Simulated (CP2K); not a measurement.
Two runs for the C K edge of 2-methylthiophene. Run A: CP2K XAS_TDP, all-electron GAPW, PBEh(45%), aug-cc-pVDZ, TDA, no relativity. Run B has a fault in its input.

First lines with a strength over 0.0015. A:

| atom | energy (eV) | states | strength, one atom |
| --- | --- | --- | --- |
| C1 (bonded to C and 3 H) | 283.66 | 1 | 0.0026 |
|  | 284.03 | 1 | 0.0047 |
|  | 284.69 | 1 | 0.0206 |
|  | 285.17 | 1 | 0.0185 |
|  | 285.39 | 1 | 0.0024 |
| C2 (bonded to 2 C and S) | 282.08 | 1 | 0.0523 |
|  | 284.50 | 1 | 0.0355 |
|  | 285.95 | 1 | 0.0016 |
|  | 286.03 | 1 | 0.0019 |
|  | 286.57 | 1 | 0.0026 |
| C3 (bonded to 2 C and H) | 281.83 | 1 | 0.0429 |
|  | 283.91 | 1 | 0.0115 |
|  | 284.14 | 1 | 0.0099 |
|  | 284.80 | 1 | 0.0019 |
|  | 285.11 | 1 | 0.0034 |
| C4 (bonded to 2 C and H) | 281.75 | 1 | 0.0460 |
|  | 284.18 | 1 | 0.0099 |
|  | 284.24 | 1 | 0.0100 |
|  | 284.93 | 1 | 0.0037 |
|  | 285.15 | 1 | 0.0021 |
| C5 (bonded to C, S and H) | 281.88 | 1 | 0.0490 |
|  | 284.31 | 1 | 0.0302 |
|  | 284.83 | 1 | 0.0134 |
|  | 285.81 | 1 | 0.0041 |
|  | 286.48 | 2 | 0.0033 |

B:

```
                     atom  energy (eV)  states  strength, one atom
 C1 (bonded to C and 3 H)       290.46       1              0.0038
                                290.58       1              0.0023
                                290.72       1              0.0028
                                291.11       1              0.0027
                                291.58       1              0.0021
 C2 (bonded to 2 C and S)       287.31       1              0.0151
                                288.86       1              0.0031
                                289.02       1              0.0061
                                291.16       1              0.0024
                                291.23       1              0.0022
 C3 (bonded to 2 C and H)       286.22       1              0.0033
                                288.07       1              0.0064
                                288.42       1              0.0046
                                288.81       1              0.0052
                                289.67       1              0.0045
 C4 (bonded to 2 C and H)       286.32       1              0.0042
                                287.33       1              0.0021
                                288.20       1              0.0107
                                290.04       2              0.0058
                                290.26       1              0.0019
C5 (bonded to C, S and H)       286.99       1              0.0134
                                287.90       1              0.0023
                                288.64       1              0.0043
                                288.69       1              0.0017
                                289.08       1              0.0027
```

Q: What went wrong in run B?

Exact exchange is left out of the kernel though the ground state has it (exact exchange in the kernel to 0). Against PBEh(45%) in aug-cc-pVDZ, the leading lines move by +5.23 eV (C2, to 287.31), +4.39 eV (C3, to 286.22), +4.57 eV (C4, to 286.32) and +5.11 eV (C5, to 286.99); the strength of C2's goes from 0.0523 to 0.0151, so the two may not be the same state. For C1 the rule picks another line of the list in the two runs, so no shift is given. The next line of C2 over the strength cut lies 1.55 eV higher, against 2.42. Another fault could leave a like mark.

What the underlying runs cost (CP2K, PBEh(45%), all-electron, C5H6S, 12 atoms, basis aug-cc-pVDZ), all on 2 threads of Arm Neoverse V2, shared host:

| run | wall time |
| --- | --- |
| core-level spectrum | 98 s |
| core-level spectrum (altered settings) | 42 s |

[Banner, clock and machine lines of the logs are left out without a mark of their own.]

[Logs are printed without paths, hosts, clocks, repeated set-up lines and the standing remarks that a program may print on its own settings, such as how far it seeks lower states.]

[Hosts, paths, dates, database ids (printed as entryN), source tags and the programs' standing remarks are cut or masked in the printed files.]
